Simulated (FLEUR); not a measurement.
## CrBr2: energy against a fixed spin moment

Wanted: E(M) for CrBr2, with its minima.

Method: LDA (VWN); all-electron FLAPW, Dirac cores, scalar-relativistic bands, in FLEUR MaX-R8.1.

### Step 1. The structure

The structure is monoclinic, space group C2/m (No. 12). Conventional cell: a = 7.489 Å, b = 3.662 Å, c = 6.507 Å, α = 90.00°, β = 96.41°, γ = 90.00°. Nearest to Cr lie 6 Br at 2.55 to 3.20 Å. Nearest to Br lie 3 Cr at 2.55 to 3.20 Å. Farther neighbours and most contacts between anions are not listed.

Structure file:

```xyz
3
Lattice="3.7447 -1.8311 0.0000 3.7447 1.8311 0.0000 -0.7268 0.0000 6.4659" Properties=species:S:1:pos:R:3 pbc="T T T"
Cr    0.0000    0.0000    0.0000
Br    4.6669    0.0000    1.5080
Br    2.0956    0.0000    4.9579
```

The settings of this session are cheaper than careful work needs (see the inputs), so it shows what such settings give, not the properties of the crystal.

The cell comes from a database of computed structures and need not be the stable phase.

### Step 2. Unconstrained state

The free run tells which range of moments is worth scanning.

inpgen writes inp.xml from crystal.txt; cutoffs, mixing, functional, smearing and local orbitals are then set in the file. The k list default-1 (kpts.xml, not shown) is a Γ-centred 4×4×2 mesh; where the ranks do not divide the number of points, some are split in two of half the weight.

inp.xml reads:

```
<?xml version="1.0" encoding="UTF-8" standalone="no"?>
<fleurInput fleurInputVersion="0.39">
   <comment>
      CrBr2
   </comment>
   <calculationSetup>
      <cutoffs Kmax="3.6" Gmax="10.8" GmaxXC="10.8" numbands="0"/>
      <scfLoop itmax="90" minDistance="0.00002" maxIterBroyd="15" imix="Anderson" alpha="0.05" precondParam="0.0" spinf="2.0" sdNocoIR="T"/>
      <coreElectrons ctail="T" frcor="F" kcrel="0" coretail_lmax="0"/>
      <xcFunctional name="vwn" relativisticCorrections="F"/>
      <magnetism jspins="2"/>
      <soc l_soc="F" theta="0.0" phi="0.0" spav="F"/>
      <expertModes spex="0" secvar="F"/>
      <geometryOptimization l_f="F" forcealpha="1.0" forcemix="BFGS" epsdisp="0.00001" epsforce="0.00001"/>
      <ldaU l_linMix="F" mixParam="0.05" spinf="1.0"/>
   </calculationSetup>
   <cell>
      <bzIntegration valenceElectrons="28.0" mode="hist" fermiSmearingEnergy="0.00110248">
         <kPointListSelection listName="default-1"/>
         <xi:include xmlns:xi="http://www.w3.org/2001/XInclude" href="kpts.xml"> </xi:include>
      </bzIntegration>
      <xi:include xmlns:xi="http://www.w3.org/2001/XInclude" href="sym.xml"> </xi:include>
      <bulkLattice scale="1.0">
         <bravaisMatrix>
            <row-1>    7.0763988372797568    -3.4601924690794528     0.0000000000000000</row-1>
            <row-2>    7.0763988372797568     3.4601924690794528     0.0000000000000000</row-2>
            <row-3>   -1.3735417644871362     0.0000000000000000    12.2188670764528702</row-3>
         </bravaisMatrix>
      </bulkLattice>
   </cell>
   <atomSpecies>
      <species name="Chromium (3.001" element="Cr" atomicNumber="24">
         <mtSphere radius="2.34" gridPoints="773" logIncrement="0.016"/>
         <atomicCutoffs lmax="8" lnonsphr="6"/>
         <electronConfig flipSpins="F">
            <coreConfig>(1s1/2) (2s1/2) (2p1/2) (2p3/2)</coreConfig>
            <valenceConfig>(3s1/2) (3p1/2) (3p3/2) (4s1/2) (3d3/2) (3d5/2)</valenceConfig>
            <stateOccupation state="(4s1/2)" spinUp="0.5" spinDown="0.5"/>
            <stateOccupation state="(3d3/2)" spinUp="1.0005" spinDown="0.9995"/>
            <stateOccupation state="(3d5/2)" spinUp="3.0" spinDown="0.0"/>
         </electronConfig>
         <energyParameters s="4" p="4" d="3" f="4"/>
         <lo type="SCLO" l="0" n="3" eDeriv="0"/>
         <lo type="SCLO" l="1" n="3" eDeriv="0"/>
      </species>
      <species name="Bromine (Br)" element="Br" atomicNumber="35">
         <mtSphere radius="2.34" gridPoints="773" logIncrement="0.016"/>
         <atomicCutoffs lmax="8" lnonsphr="6"/>
         <electronConfig flipSpins="F">
            <coreConfig>(1s1/2) (2s1/2) (2p1/2) (2p3/2) (3s1/2) (3p1/2) (3p3/2) (3d3/2) (3d5/2)</coreConfig>
            <valenceConfig>(4s1/2) (4p1/2) (4p3/2)</valenceConfig>
            <stateOccupation state="(4p1/2)" spinUp="0.833333" spinDown="0.833333"/>
            <stateOccupation state="(4p3/2)" spinUp="1.666667" spinDown="1.666667"/>
         </electronConfig>
         <energyParameters s="4" p="4" d="4" f="4"/>
      </species>
   </atomSpecies>
   <atomGroups>
      <atomGroup species="Chromium (3.001">
         <relPos label="                   1">.0000000000 .0000000000 .0000000000</relPos>
         <force calculate="T" relaxXYZ="TTT"/>
      </atomGroup>
      <atomGroup species="Bromine (Br)">
         <relPos label="                   2">-.3542260000 -.3542260000 .2332280000</relPos>
         <relPos label="                   3">.3542260000 .3542260000 -.2332280000</relPos>
         <force calculate="T" relaxXYZ="TTT"/>
      </atomGroup>
   </atomGroups>
   <output dos="F" band="F" slice="F">
      <bandDOS minEnergy="-.5*Htr" maxEnergy="0.5*Htr" sigma="0.015" storeEVData="T"/>
      <plotting iplot="0" polar="F">
         <plot TwoD="T" vec1="  1.0  0.0  0.0" vec2="  0.0  1.0  0.0" vec3="  0.0  0.0  1.0" zero="  0.0  0.0  0.0" file="plot"/>
      </plotting>
      <moessbauerParams electricFieldGradient="F" isomerShift="F" coreHyperfine="F" valenceHyperfine="F"/>
   </output>
</fleurInput>
```

crystal.txt reads:

```
CrBr2
&input film=F cartesian=F /
3.74466900000  -1.83105500000  0.00000000000
3.74466900000  1.83105500000  0.00000000000
-0.72684700000  0.00000000000  6.46594600000
1.8897261246
1.0 1.0 1.0

3
24 0.00000000000  0.00000000000  0.00000000000 : 3.001
35 0.64577400000  0.64577400000  0.23322800000
35 0.35422600000  0.35422600000  0.76677200000

&kpt div1=4 div2=4 div3=2 gamma=T /
```

Started as:

```sh
OMP_NUM_THREADS=1 inpgen -f crystal.txt > inpgen.log  # inp.xml is then edited as shown
OMP_NUM_THREADS=1 mpirun -n 4 fleur_MPI > fleur.log
```

The program printed:

```text
Welcome to FLEUR        (www.flapw.de)
      MaX-Release 8.1          (www.max-centre.eu)

 ========== k-point set info ==========
 Selected k-point list: default-1
 k-point list type: mesh
 0 x 0 x 0
 Number of k points: 16

 ------------Calculation Setup---------------------------
 Number of MPI-tasks      :            4
 Number of PE/node        :            4
 Number of OMP-threads    :            1
 k-points in parallel     :            4
 pe's per k-point         :            1
 No of k-point loops      :            4
 Eigenvalue solver        :       lapack
 Number of basis functions:          498
 Approximate size of matrices (H+S) per k-point:         0.004 GB
 --------------------------------------------------------
 Iteration:     1   Distance:      11.29204665 me/bohr^3
 Iteration:     2   Distance:       9.86274076 me/bohr^3
 Iteration:     3   Distance:      10.15266846 me/bohr^3
 Iteration:     4   Distance:       6.63368777 me/bohr^3
 Iteration:     5   Distance:       1.45431737 me/bohr^3
 Iteration:     6   Distance:       1.36297729 me/bohr^3
 Iteration:     7   Distance:       0.84802959 me/bohr^3
 Iteration:     8   Distance:       0.27565775 me/bohr^3
 Iteration:     9   Distance:       0.11530831 me/bohr^3
 Iteration:    10   Distance:       0.04435377 me/bohr^3
 Iteration:    11   Distance:       0.02731143 me/bohr^3
 Iteration:    12   Distance:       0.01366107 me/bohr^3
 Iteration:    13   Distance:       0.00701443 me/bohr^3
 Iteration:    14   Distance:       0.00216229 me/bohr^3
 Iteration:    15   Distance:       0.00072437 me/bohr^3
 Iteration:    16   Distance:       0.00055443 me/bohr^3
 Iteration:    17   Distance:       0.00038565 me/bohr^3
 Iteration:    18   Distance:       0.00011974 me/bohr^3
 Iteration:    19   Distance:       0.00004704 me/bohr^3
 Iteration:    20   Distance:       0.00001307 me/bohr^3

 ********************************************************************
 Run finished successfully
 Stop message:
   all done
 ********************************************************************

--- out.xml (last complete iteration) ---
<iteration numberForCurrentRun="   20" overallNumber="   20">
         [... left out ...]
         <bandgap value="0.3411568303" units="eV"/>
         <sumValenceSingleParticleEnergies value="-15.4677607453" units="Htr"/>
         <FermiEnergy value="0.1133269215" units="Htr"/>
         <valenceDensity>
            <mtCharges spin="1">
               <mtCharge atomType="1" total="8.0128022" s="1.1162724" p="3.0848809" d="3.7993199" f="0.0102100"/>
               <mtCharge atomType="2" total="2.6552291" s="0.8544319" p="1.7750045" d="0.0203239" f="0.0041291"/>
            </mtCharges>
            <mtCharges spin="2">
               <mtCharge atomType="1" total="4.4058651" s="1.0764363" p="3.0653874" d="0.2521297" f="0.0096340"/>
               <mtCharge atomType="2" total="2.6703454" s="0.8531729" p="1.8086745" d="0.0072941" f="0.0009285"/>
            </mtCharges>
            <spinDependentCharge spin="1" total="16.0000000" interstitial="2.6767397" mtSpheres="13.3232603"/>
            <spinDependentCharge spin="2" total="12.0000000" interstitial="2.2534440" mtSpheres="9.7465560"/>
            <totalCharge value="28.0000000000"/>
         </valenceDensity>
         [... left out ...]
         <allElectronCharges>
            <spinDependentCharge spin="1" total="49.0000000" interstitial="2.6794209" mtSpheres="46.3205791"/>
            <spinDependentCharge spin="2" total="45.0000000" interstitial="2.2561233" mtSpheres="42.7438767"/>
            <totalCharge value="93.9999999655"/>
         </allElectronCharges>
         <magneticMomentsInMTSpheres units="muBohr">
            <globalMagMoment atomType="1" vec="0.00000   0.00000   3.60694"/>
            <localMagMoment atomType="1" vec="0.00000   0.00000   3.60694"/>
            <globalMagMoment atomType="2" vec="0.00000   0.00000  -0.01512"/>
            <localMagMoment atomType="2" vec="0.00000   0.00000  -0.01512"/>
         </magneticMomentsInMTSpheres>
         <moessbauerParams unitsHFF="kG" unitsIS="e/bohr^3" unitsEFG="Htr/bohr^2">
         </moessbauerParams>
         <totalEnergy value="    -6255.6989497755" units="Htr">
            <sumOfEigenvalues value="    -3641.6224251002">
               <coreElectrons value="-3626.1546643549"/>
               <valenceElectrons value="-15.4677607453"/>
            </sumOfEigenvalues>
            <densityCoulombPotentialIntegral value="-9741.4261267825"/>
            <densityEffectivePotentialIntegral value="-10039.1008065063"/>
            <chargeDenXCDenIntegral value="-224.7365776809"/>
            <FockExchangeEnergyValence value="0.0000000000"/>
            <FockExchangeEnergyCore value="0.0000000000"/>
            <atomTypeDependentContributions atomType="1">
               <electronNucleiInteractionDifferentMTs value="1246.9642439860"/>
               <MadelungTerm value="-8.8340447523"/>
            </atomTypeDependentContributions>
            <atomTypeDependentContributions atomType="2">
               <electronNucleiInteractionDifferentMTs value="6272.7592445076"/>
               <MadelungTerm value="-29.1701568634"/>
            </atomTypeDependentContributions>
            <tkbTimesEntropy value="0.0000070781"/>
            <freeEnergy value="-6255.6989568536"/>
            <extrapolationTo0K value="-6255.6989533145"/>
         </totalEnergy>
         <densityConvergence units="me/bohr^3">
            <chargeDensity spin="1" distance="0.0000059773"/>
            <chargeDensity spin="2" distance="0.0000094524"/>
            <overallChargeDensity distance="0.0000130699"/>
            <spinDensity distance="0.0000089066"/>
         </densityConvergence>
      </iteration>
```

Run time: 13 s. Hardware: 4 MPI ranks of Intel Xeon 6975P-C (Granite Rapids), shared host; peak memory 0.32 GiB.

Spin moment in the muffin-tin sphere by atom:

```
atom  spin moment in the muffin-tin sphere (μB)
 Cr1                                       3.61
 Br2                                      -0.02
 Br3                                      -0.02
```

Read from the output:

- free energy: -170226.2406 eV
- program's band gap on this mesh (in a metal only a level spacing): 0.3412 eV
- magnetization: 4 μB
- final state: ferromagnetic

After 20 cycles the largest moment stands at 3.61 μB.

### Step 3. No spin polarisation

Edit inp.xml of step 2 so:

```diff
@@ -10,3 +10,3 @@
       <xcFunctional name="vwn" relativisticCorrections="F"/>
-      <magnetism jspins="2"/>
+      <magnetism jspins="1"/>
       <soc l_soc="F" theta="0.0" phi="0.0" spav="F"/>
@@ -31,3 +31,3 @@
    <atomSpecies>
-      <species name="Chromium (3.001" element="Cr" atomicNumber="24">
+      <species name="Chromium (Cr)" element="Cr" atomicNumber="24">
          <mtSphere radius="2.34" gridPoints="773" logIncrement="0.016"/>
@@ -37,5 +37,5 @@
             <valenceConfig>(3s1/2) (3p1/2) (3p3/2) (4s1/2) (3d3/2) (3d5/2)</valenceConfig>
-            <stateOccupation state="(4s1/2)" spinUp="0.5" spinDown="0.5"/>
-            <stateOccupation state="(3d3/2)" spinUp="1.0005" spinDown="0.9995"/>
-            <stateOccupation state="(3d5/2)" spinUp="3.0" spinDown="0.0"/>
+            <stateOccupation state="(4s1/2)" spinUp="0.500000" spinDown="0.500000"/>
+            <stateOccupation state="(3d3/2)" spinUp="1.000000" spinDown="1.000000"/>
+            <stateOccupation state="(3d5/2)" spinUp="1.500000" spinDown="1.500000"/>
          </electronConfig>
@@ -58,3 +58,3 @@
    <atomGroups>
-      <atomGroup species="Chromium (3.001">
+      <atomGroup species="Chromium (Cr)">
          <relPos label="                   1">.0000000000 .0000000000 .0000000000</relPos>
```

Edit crystal.txt of step 2 so:

```diff
@@ -9,3 +9,3 @@
 3
-24 0.00000000000  0.00000000000  0.00000000000 : 3.001
+24 0.00000000000  0.00000000000  0.00000000000
 35 0.64577400000  0.64577400000  0.23322800000
```

The program printed:

```text
[banner, memory and clock lines left out]
Welcome to FLEUR        (www.flapw.de)
      MaX-Release 8.1          (www.max-centre.eu)

 ========== k-point set info ==========
 Selected k-point list: default-1
 k-point list type: mesh
 0 x 0 x 0
 Number of k points: 16

 [... set-up left out ...]
 Iteration:     1   Distance:      15.51722914 me/bohr^3
 Iteration:     2   Distance:      13.35384507 me/bohr^3
 Iteration:     3   Distance:       8.09044575 me/bohr^3
 Iteration:     4   Distance:       7.36317802 me/bohr^3
 Iteration:     5   Distance:       5.56065674 me/bohr^3
 Iteration:     6   Distance:       3.80277963 me/bohr^3
 Iteration:     7   Distance:       1.52900959 me/bohr^3
 Iteration:     8   Distance:       1.20235074 me/bohr^3
[... lines left out ...]
 Iteration:    22   Distance:       0.00016911 me/bohr^3
 Iteration:    23   Distance:       0.00009478 me/bohr^3
 Iteration:    24   Distance:       0.00004593 me/bohr^3
 Iteration:    25   Distance:       0.00002159 me/bohr^3
 Iteration:    26   Distance:       0.00002818 me/bohr^3
 Iteration:    27   Distance:       0.00000986 me/bohr^3

 ********************************************************************
 Run finished successfully
 Stop message:
   all done
 ********************************************************************

--- out.xml (last complete iteration) ---
<iteration numberForCurrentRun="   27" overallNumber="   27">
         [... left out ...]
         <bandgap value="0.0043466950" units="eV"/>
         <sumValenceSingleParticleEnergies value="-15.5160139108" units="Htr"/>
         <FermiEnergy value="0.1207287003" units="Htr"/>
         [... left out ...]
         <totalEnergy value="    -6255.6220481544" units="Htr">
            <sumOfEigenvalues value="    -3642.4184573610">
               <coreElectrons value="-3626.9024434502"/>
               <valenceElectrons value="-15.5160139108"/>
            </sumOfEigenvalues>
         [... left out ...]
            <freeEnergy value="-6255.6239790882"/>
            <extrapolationTo0K value="-6255.6230136213"/>
         </totalEnergy>
         <densityConvergence units="me/bohr^3">
            <chargeDensity spin="1" distance="0.0000098636"/>
         </densityConvergence>
      </iteration>
```

Run time: 9.4 s. Hardware: 4 MPI ranks; peak memory 0.27 GiB; 37 s of CPU time.

Numbers from this step:

```
free energy                                                       : -170224.2003 eV
program's band gap on this mesh (in a metal only a level spacing) : 0.004347 eV
final state                                                       : non-magnetic (no spin polarisation)
```

Its energy lies +2040.2 meV a cell from the free run's.

### Step 4. Moment fixed at 3.6 μB

Two Fermi energies hold the total moment; the run starts from the free run's density.

Edit inp.xml of step 3 so:

```diff
@@ -10,3 +10,3 @@
       <xcFunctional name="vwn" relativisticCorrections="F"/>
-      <magnetism jspins="1"/>
+      <magnetism jspins="2" fixed_moment="3.6"/>
       <soc l_soc="F" theta="0.0" phi="0.0" spav="F"/>
@@ -31,3 +31,3 @@
    <atomSpecies>
-      <species name="Chromium (Cr)" element="Cr" atomicNumber="24">
+      <species name="Chromium (3.001" element="Cr" atomicNumber="24">
          <mtSphere radius="2.34" gridPoints="773" logIncrement="0.016"/>
@@ -37,5 +37,5 @@
             <valenceConfig>(3s1/2) (3p1/2) (3p3/2) (4s1/2) (3d3/2) (3d5/2)</valenceConfig>
-            <stateOccupation state="(4s1/2)" spinUp="0.500000" spinDown="0.500000"/>
-            <stateOccupation state="(3d3/2)" spinUp="1.000000" spinDown="1.000000"/>
-            <stateOccupation state="(3d5/2)" spinUp="1.500000" spinDown="1.500000"/>
+            <stateOccupation state="(4s1/2)" spinUp="0.5" spinDown="0.5"/>
+            <stateOccupation state="(3d3/2)" spinUp="1.0005" spinDown="0.9995"/>
+            <stateOccupation state="(3d5/2)" spinUp="3.0" spinDown="0.0"/>
          </electronConfig>
@@ -58,3 +58,3 @@
    <atomGroups>
-      <atomGroup species="Chromium (Cr)">
+      <atomGroup species="Chromium (3.001">
          <relPos label="                   1">.0000000000 .0000000000 .0000000000</relPos>
```

Started as:

```sh
OMP_NUM_THREADS=1 mpirun -n 4 fleur_MPI > fleur.log
```

The program printed:

```text
[banner, memory and clock lines left out]
Welcome to FLEUR        (www.flapw.de)
      MaX-Release 8.1          (www.max-centre.eu)

 ========== k-point set info ==========
 Selected k-point list: default-1
 k-point list type: mesh
 0 x 0 x 0
 Number of k points: 16

 [... set-up left out ...]
 Iteration:     1   Distance:       3.30948222 me/bohr^3
 Iteration:     2   Distance:       3.14625259 me/bohr^3
 Iteration:     3   Distance:       0.42564701 me/bohr^3
 Iteration:     4   Distance:       0.37839977 me/bohr^3
 Iteration:     5   Distance:       0.17632176 me/bohr^3
 Iteration:     6   Distance:       0.06543888 me/bohr^3
 Iteration:     7   Distance:       0.03031076 me/bohr^3
 Iteration:     8   Distance:       0.02788008 me/bohr^3
 Iteration:     9   Distance:       0.00739774 me/bohr^3
 Iteration:    10   Distance:       0.00462606 me/bohr^3
 Iteration:    11   Distance:       0.00295793 me/bohr^3
 Iteration:    12   Distance:       0.00046949 me/bohr^3
 Iteration:    13   Distance:       0.00036396 me/bohr^3
 Iteration:    14   Distance:       0.00014432 me/bohr^3
 Iteration:    15   Distance:       0.00001564 me/bohr^3

 ********************************************************************
 Run finished successfully
 Stop message:
   all done
 ********************************************************************

--- out.xml (last complete iteration) ---
<iteration numberForCurrentRun="   15" overallNumber="   35">
         [... left out ...]
         <bandgap value="0.0101615558" units="eV"/>
         <sumValenceSingleParticleEnergies value="-7.8724004922" units="Htr"/>
         <bandgap value="0.0236330662" units="eV"/>
         <sumValenceSingleParticleEnergies value="-15.4888710308" units="Htr"/>
         <FermiEnergy value="0.1508455696" units="Htr"/>
         <FixedTotalMoment fermiEnergyUp="0.1029941923" fermiEnergyDown="0.1508455696" units="Htr"/>
         [... left out ...]
         <magneticMomentsInMTSpheres units="muBohr">
            <globalMagMoment atomType="1" vec="0.00000   0.00000   3.30002"/>
            <globalMagMoment atomType="2" vec="0.00000   0.00000  -0.02988"/>
         </magneticMomentsInMTSpheres>
         [... left out ...]
         <totalEnergy value="    -6255.6901449595" units="Htr">
            <sumOfEigenvalues value="    -3641.7880677481">
               <coreElectrons value="-3626.2991967173"/>
               <valenceElectrons value="-15.4888710308"/>
            </sumOfEigenvalues>
         [... left out ...]
            <freeEnergy value="-6255.6904108667"/>
            <extrapolationTo0K value="-6255.6902779131"/>
         </totalEnergy>
         <densityConvergence units="me/bohr^3">
            <chargeDensity spin="1" distance="0.0000117712"/>
            <chargeDensity spin="2" distance="0.0000094253"/>
            <overallChargeDensity distance="0.0000156428"/>
            <spinDensity distance="0.0000144946"/>
         </densityConvergence>
      </iteration>
```

Wall time 10 s (4 MPI ranks); peak memory 0.32 GiB.

Read from the output:

| Item | Value |
| --- | --- |
| magnetization | 3.6 μB |

Its energy lies +232.5 meV a cell from the free run's.

(Part 1 of 2 ends here.)

[Logs and program files are shortened in this print: banners, set-up blocks, solver, clock and traceback lines can be left out without a mark of their own.]

[Logs are printed without paths, hosts, clocks, repeated set-up lines and the standing remarks that a program may print on its own settings, such as how far it seeks lower states.]

[Hosts, paths, dates, database ids (printed as entryN), source tags and the programs' standing remarks are cut or masked in the printed files.]

[Where a cell is said to come from a database of computed structures, the database is the Materials Project.]
